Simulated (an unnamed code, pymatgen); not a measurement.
**An unknown phase: cell and symmetry from its lines**

The list is the powder pattern of one crystalline phase, taken with X-rays of λ = 1 Å. Its formula is Co2Sn2Rh.

The pattern is calculated, not measured: kinematic powder X-ray diffraction, neutral independent atoms without anomalous dispersion, Lorentz-polarisation factor of an unpolarised beam without monochromator (pymatgen; no thermal factor). The library's third form-factor coefficient of Sn was corrected from 2.118 to 2.78. Listed are lines of intensity 0.1 or more between 2° and 60°, the first 28.

```
2θ (°)      I
 7.465    3.8
14.963    0.2
18.292   13.9
21.170   70.1
22.525    8.4
25.422   22.8
26.025  100.0
26.531   65.6
29.627   33.6
30.189   21.7
32.033    4.4
34.220    3.0
36.260   36.2
37.073    0.4
37.993    2.7
38.746    4.5
39.866    5.2
40.904    2.9
42.366   18.7
43.109    4.6
45.175   37.6
45.986    0.9
46.271   28.5
47.878   19.8
49.149    2.3
52.216   10.8
52.828    0.2
53.272    0.6
```

Find the lattice, the cell and the symmetry.

A cell with tetragonal axes accounts for every line: 1/d² = (h² + k²)/a² + l²/c². Least squares over the listed lines gives 1/a² = 0.096829 and 1/c² = 0.004238 Å⁻².

| 2θ (°) | 1/d² obs | hkl | 1/d² calc |
| --- | --- | --- | --- |
| 7.465 | 0.01695 | 002 | 0.01695 |
| 14.963 | 0.06781 | 004 | 0.06781 |
| 18.292 | 0.10106 | 101 | 0.10107 |
| 21.170 | 0.13497 | 103 | 0.13497 |
| 22.525 | 0.15258 | 006 | 0.15258 |
| 25.422 | 0.19366 | 110 | 0.19366 |
| 26.025 | 0.20279 | 105 | 0.20279 |
| 26.531 | 0.21061 | 112 | 0.21061 |
| 29.627 | 0.26148 | 114 | 0.26147 |
| 30.189 | 0.27126 | 008 | 0.27125 |
| 32.033 | 0.30451 | 107 | 0.30451 |
| 34.220 | 0.34623 | 116 | 0.34624 |
| 36.260 | 0.38732 | 200 | 0.38731 |
| 37.073 | 0.40426 | 202 | 0.40427 |
| 37.993 | 0.42383 | 0 0 10 | 0.42384 |
| 38.746 | 0.44014 | 109 | 0.44014 |
| 39.866 | 0.46491 | 118 | 0.46491 |
| 40.904 | 0.48838 | 211 | 0.48838 |
| 42.366 | 0.52229 | 213 | 0.52229 |
| 43.109 | 0.53989 | 206 | 0.53990 |
| 45.175 | 0.59011 | 215 | 0.59010 |
| 45.986 | 0.61033 | 0 0 12 | 0.61032 |
| 46.271 | 0.61750 | 1 1 10 | 0.61749 |
| 47.878 | 0.65858 | 208 | 0.65857 |
| 49.149 | 0.69181 | 217 | 0.69182 |
| 52.216 | 0.77463 | 220 | 0.77463 |
| 52.828 | 0.79158 | 222 | 0.79158 |
| 53.272 | 0.80397 | 1 1 12 | 0.80398 |

Cell: a = 3.2136 Å, c = 15.3604 Å; volume 158.6 Å³.

All indices obey h+k+l=2n, so the lattice is body-centred (I). The space group sets no further condition on zones or rows. Absences alone leave I4, I-4, I4/m, I422, I4mm, I-4m2, I-42m and I4/mmm; intensities must choose among them.

In the model, 2 formula units of Co2Sn2Rh fill the cell, 15.9 Å³ a site, density 9.59 g/cm³.

The structure behind the pattern is Co2Sn2Rh in I4/mmm (no. 139):

```
site  atom  x    y       z
  4e    Sn  0    0  0.3918
  2a    Rh  0    0       0
  4d    Co  0  1/2     1/4
```

A made-up structure: cell and coordinates come from a PBEsol relaxation of a made-up starting structure.

Run times and hardware (Co2Sn2Rh), all on 4 threads of Arm Neoverse V1, shared host:

| program | run | level | atoms | k-mesh | cutoff | wall time |
| --- | --- | --- | --- | --- | --- | --- |
| pymatgen | X-ray powder pattern | – | – | – | – | 1.5 s |
| unnamed code | cell relaxation | PBEsol, spin-polarised | 5 | 9×9×9 | 420 eV | 5 min |

[Logs are printed without paths, hosts, clocks, repeated set-up lines and the standing remarks that a program may print on its own settings, such as how far it seeks lower states.]

[A formula made up here can match a known compound.]
